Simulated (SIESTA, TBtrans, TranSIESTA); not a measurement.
# Transport through Sn chain with one bond drawn out by 2.0 Å, part 4 of 4

Aim: the current through Sn chain with one bond drawn out by 2.0 Å as the bias grows, with the potential solved under bias. The current runs along the third cell vector; the first and last atoms are layers of the leads.

SIESTA 5.4.2, TranSIESTA 5.4.2 and TBtrans 5.4.2; LDA, numerical atomic orbitals (SZP), PseudoDojo norm-conserving files converted to PSML; Green functions with half-infinite leads (the session's first sound run).

So far, transmission at the Fermi level: step 4 (transmission at zero bias) 0.200; step 6 (bias 0.3 V) 0.196; step 8 (bias 0.6 V) 0.187; step 10 (bias 0.9 V) 0.172.

**12. Side by side (continued)**

The runs together. Potential energy less that at 0 V against z:

| z (Å) | 0.3 (eV) | 0.6 (eV) | 0.9 (eV) | 1.2 (eV) |
| --- | --- | --- | --- | --- |
| 0 | 0.150 | 0.300 | 0.450 | 0.600 |
| 1 | 0.148 | 0.296 | 0.444 | 0.592 |
| 2 | 0.145 | 0.292 | 0.438 | 0.584 |
| 3 | 0.143 | 0.287 | 0.432 | 0.577 |
| 4 | 0.141 | 0.284 | 0.427 | 0.570 |
| 5 | 0.140 | 0.281 | 0.423 | 0.566 |
| 6 | 0.140 | 0.281 | 0.423 | 0.566 |
| 7 | 0.141 | 0.283 | 0.426 | 0.570 |
| 8 | 0.140 | 0.283 | 0.424 | 0.568 |
| 9 | 0.146 | 0.294 | 0.439 | 0.588 |
| 10 | 0.145 | 0.291 | 0.436 | 0.585 |
| 11 | 0.157 | 0.316 | 0.473 | 0.632 |
| 12 | 0.170 | 0.344 | 0.515 | 0.690 |
| 13 | 0.159 | 0.320 | 0.477 | 0.640 |
| 14 | 0.0799 | 0.159 | 0.235 | 0.317 |
| 15 | -0.0286 | -0.0591 | -0.0910 | -0.118 |
| 16 | -0.128 | -0.259 | -0.391 | -0.520 |
| 17 | -0.171 | -0.346 | -0.523 | -0.698 |
| 18 | -0.164 | -0.329 | -0.500 | -0.668 |
| 19 | -0.147 | -0.296 | -0.449 | -0.601 |
| 20 | -0.146 | -0.294 | -0.446 | -0.596 |
| 21 | -0.143 | -0.289 | -0.436 | -0.583 |
| 22 | -0.141 | -0.285 | -0.431 | -0.576 |
| 23 | -0.141 | -0.285 | -0.430 | -0.575 |
| 24 | -0.141 | -0.283 | -0.427 | -0.570 |
| 25 | -0.142 | -0.285 | -0.429 | -0.573 |
| 26 | -0.143 | -0.288 | -0.433 | -0.578 |
| 27 | -0.145 | -0.292 | -0.438 | -0.585 |
| 28 | -0.148 | -0.296 | -0.444 | -0.592 |
| 29 | -0.150 | -0.300 | -0.450 | -0.600 |

**13. Transmission and current under bias, bias 1.2 V**

This step: LDA, numerical atomic orbitals (SZP), PseudoDojo norm-conserving files converted to PSML; open system by non-equilibrium Green functions (TBtrans 5.4.2).

Contents of TBT.fdf:

```
TS.Voltage 1.2 eV
%block TBT.k
  1 0 0 0.0
  0 1 0 0.0
  0 0 1 0.0
%endblock TBT.k
%block TBT.Contour.line
  from -2.0125 eV to 2.0125 eV
  delta 0.025 eV
  method mid-rule
%endblock TBT.Contour.line
TBT.T.Bulk true
TBT.DOS.Gf true
TBT.T.Eig 3
TBT.Elecs.Eta 0.0001 eV
TBT.DOS.A true
TBT.Current.Orb true
%include DEV.fdf
```

Run with:

```console
$ OMP_NUM_THREADS=1 mpirun -n 2 tbtrans TBT.fdf > main.tbt1.2.out
```

The log of the run:

```text
[set-up: chosen lines alone; mixer, timer, moment and ruler lines and repeats of a warning are left out throughout]
                           *  WELCOME TO TBtrans  *
reinit: Reading from file TBT.fdf
reinit: System Label: DEV
tbt: Number of transport k-points = 1
tbt: Electronic temperature (reference)             =  300.0000 K
tbt: Voltage                                        =    1.2000 Volts
tbt:           >> Electrodes <<
tbt: >> Left
tbt:   Chemical shift                               =    0.600000 eV
tbt:   Electronic temperature                       =  300.000000 K
[...]
tbt:   Chemical shift                               =   -0.600000 eV
tbt:   Electronic temperature                       =  300.000000 K
tbt:   Electrode self-energy imaginary Eta          =  0.1000E-03 eV
ts:              >> TBtrans contour <<
 Left principal cell is perfect!
 Right principal cell is perfect!
Region (4): [A]-device
  [ 4 -- 7 ]
  [ 1 -- 3 ]
  [ 4 -- 5 ]
  [ 8 -- 10 ]
  [ 6 -- 7 ]
Region (3): [TRI] device region
tbt: [memory] sum of electrode and sparse: 426.508 kB
tbt: Estimated file size of DEV.TBT.nc: 1.573 MB
[...]
Currents (ensure entire Fermi function window):
Left -> Right, V [V] / I [A]:  1.20000     V / 0.735783E-05 A
Left -> Right, V [V] / P [W]:  1.20000     V / -.380124E-05 W
```

The job ended after 1.5 s (2 MPI ranks of Arm Neoverse V1, shared host; peak memory 0.18 GiB).

One spin; bias 1.2 V. Table of transmission by energy, zero at the mean Fermi level:

| energy (eV) | transmission |
| --- | --- |
| -2.000 | 0.0389 |
| -1.900 | 0.0461 |
| -1.800 | 0.0517 |
| -1.700 | 0.0567 |
| -1.600 | 0.0612 |
| -1.500 | 0.0656 |
| -1.400 | 0.0699 |
| -1.300 | 0.0742 |
| -1.200 | 0.0784 |
| -1.100 | 0.0827 |
| -1.000 | 0.0871 |
| -0.900 | 0.0915 |
| -0.800 | 0.0960 |
| -0.700 | 0.101 |
| -0.600 | 0.105 |
| -0.500 | 0.110 |
| -0.400 | 0.115 |
| -0.300 | 0.119 |
| -0.200 | 0.127 |
| -0.100 | 0.143 |
| 0.000 | 0.157 |
| 0.100 | 0.171 |
| 0.200 | 0.184 |
| 0.300 | 0.195 |
| 0.400 | 0.205 |
| 0.500 | 0.212 |
| 0.600 | 0.218 |
| 0.700 | 0.223 |
| 0.800 | 0.228 |
| 0.900 | 0.232 |
| 1.000 | 0.237 |
| 1.100 | 0.242 |
| 1.200 | 0.247 |
| 1.300 | 0.253 |
| 1.400 | 0.259 |
| 1.500 | 0.265 |
| 1.600 | 0.271 |
| 1.700 | 0.278 |
| 1.800 | 0.284 |
| 1.900 | 0.290 |
| 2.000 | 0.297 |

The current is 14.7 μA for both spins, so I/V is 0.158 G0. TBtrans prints one spin, half of that.

**14. Comparing the runs**

The series side by side:

| bias (V) | current (A, both spins) |
| --- | --- |
| 0.3 | 4.53e-6 |
| 0.6 | 8.47e-6 |
| 0.9 | 1.17e-5 |
| 1.2 | 1.47e-5 |

The runs together. The transmission by energy, zero at the mean Fermi level:

| energy (eV) | 0.3 | 0.6 | 0.9 | 1.2 |
| --- | --- | --- | --- | --- |
| -2.000 | 0.0476 | 0.0467 | 0.0444 | 0.0389 |
| -1.800 | 0.0553 | 0.0548 | 0.0538 | 0.0517 |
| -1.600 | 0.0629 | 0.0627 | 0.0622 | 0.0612 |
| -1.400 | 0.0707 | 0.0706 | 0.0704 | 0.0699 |
| -1.200 | 0.0788 | 0.0788 | 0.0787 | 0.0784 |
| -1.000 | 0.0873 | 0.0873 | 0.0873 | 0.0871 |
| -0.800 | 0.0961 | 0.0962 | 0.0961 | 0.0960 |
| -0.600 | 0.110 | 0.105 | 0.105 | 0.105 |
| -0.400 | 0.140 | 0.129 | 0.115 | 0.115 |
| -0.200 | 0.175 | 0.160 | 0.144 | 0.127 |
| 0.000 | 0.196 | 0.187 | 0.172 | 0.157 |
| 0.200 | 0.204 | 0.201 | 0.195 | 0.184 |
| 0.400 | 0.209 | 0.209 | 0.208 | 0.205 |
| 0.600 | 0.214 | 0.215 | 0.216 | 0.218 |
| 0.800 | 0.221 | 0.222 | 0.225 | 0.228 |
| 1.000 | 0.230 | 0.231 | 0.234 | 0.237 |
| 1.200 | 0.241 | 0.242 | 0.244 | 0.247 |
| 1.400 | 0.253 | 0.254 | 0.256 | 0.259 |
| 1.600 | 0.266 | 0.267 | 0.269 | 0.271 |
| 1.800 | 0.280 | 0.281 | 0.282 | 0.284 |
| 2.000 | 0.295 | 0.295 | 0.296 | 0.297 |

**15. Current against voltage**

This step: LDA, numerical atomic orbitals (SZP), PseudoDojo norm-conserving files converted to PSML; open system by non-equilibrium Green functions (SIESTA post-processed).

The currents of all voltages are gathered, beside the estimate that a fixed zero-bias T(E) would give.

The current through one cell, both spins by bias:

| bias (V) | self-consistent (μA) | from the zero-bias transmission (μA) |
| --- | --- | --- |
| 0.000 | 0 | 0 |
| 0.300 | 4.53 | 4.61 |
| 0.600 | 8.47 | 9.05 |
| 0.900 | 11.7 | 13.2 |
| 1.200 | 14.7 | 17.1 |

**16. Results**

| Property | Result |
| --- | --- |
| conductance, first run | 0.199 G₀ |
| current at 1.2 V, first run | 14.7 μA |

The junction conducts 0.199 G0 at zero bias and carries 14.7 μA at 1.2 V. The junction passes 6.7 % of what the lead's channels allow. At 1.2 V the self-consistent current is 0.86 times what the zero-bias transmission gives. The geometry stands as built, unrelaxed. The leads are evenly spaced chains of single atoms, an idealisation: real ones can dimerise or buckle, and some carry moments. Of the session's 20 records, 8 are not shown: repeated electrode runs and relaxations, cycles of the same form as earlier ones, some side tests of settings, or summaries that rest on unsound runs.

[Logs are printed without paths, hosts, clocks, repeated set-up lines and the standing remarks that a program may print on its own settings, such as how far it seeks lower states.]

[Hosts, paths, dates, database ids (printed as entryN), source tags and the programs' standing remarks are cut or masked in the printed files.]

[The hand estimate by Mott's formula is printed only where it lies within 25 % of the full integral.]
